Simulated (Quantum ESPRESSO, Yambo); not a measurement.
SiF (chair-type functionalised monolayer), treated twice.

The cell holds 4 atoms: 2 Si and 2 F. Its edges and angles: a = 3.968 Å, b = 3.968 Å, c = 16.000 Å, α = 90.0°, β = 90.0°, γ = 120.0°. Vacuum lies along c.

```xyz
4
Lattice="3.9677 0.0000 0.0000 -1.9838 3.4361 0.0000 0.0000 0.0000 16.0000" Properties=species:S:1:pos:R:3
Si    0.0000    2.2907    8.3496
Si    1.9838    1.1454    7.6504
F     0.0000    2.2907    9.9760
F     1.9838    1.1454    6.0240
```

The structure was relaxed with PBE. The runs that relaxed it are not among those shown.

The first (Yambo, G0W0 on PBE, norm-conserving files, 6×6×1 mesh, 72 bands, screening to 74.8 eV, Godby-Needs plasmon pole) moved the gap on the mesh from 0.68 eV to 2.06 eV.

Q: What gap does the second give (Yambo, evGW0 on PBE, norm-conserving files, 6×6×1 mesh, 72 bands, screening to 74.8 eV, Godby-Needs plasmon pole, carried to self-consistency)?

2.46 eV, that is +0.40 eV from the first. Updating the levels in G widens the gap a little.

Wall times in the study that this comes from, which may hold more runs than are used here (PBE, SiF, 4 atoms, cutoff 72 Ry), all on 4 MPI ranks of Arm Neoverse V2, shared host:

| program | run | k-mesh | bands | wall time |
| --- | --- | --- | --- | --- |
| Quantum ESPRESSO's pw.x | SCF | 9×9×1 | – | 14 s |
| Quantum ESPRESSO's pw.x | states at fixed density | 6×6×1 | 72 | 19 s |

Each time is that of one step. Some steps read the files of earlier runs, which need not all be listed here.

[Paths, hosts, dates, memory and timing lines, banners, echoed tables and standing remarks are left out of the program output.]

[Logs are printed without paths, hosts, clocks, repeated set-up lines and the standing remarks that a program may print on its own settings, such as how far it seeks lower states.]

[Runs of the session that timed out or met a known fault of the program may be left out.]

[Hosts, paths, dates, database ids (printed as entryN), source tags and the programs' standing remarks are cut or masked in the printed files.]

[This study's Quantum ESPRESSO runs used version 7.5.]
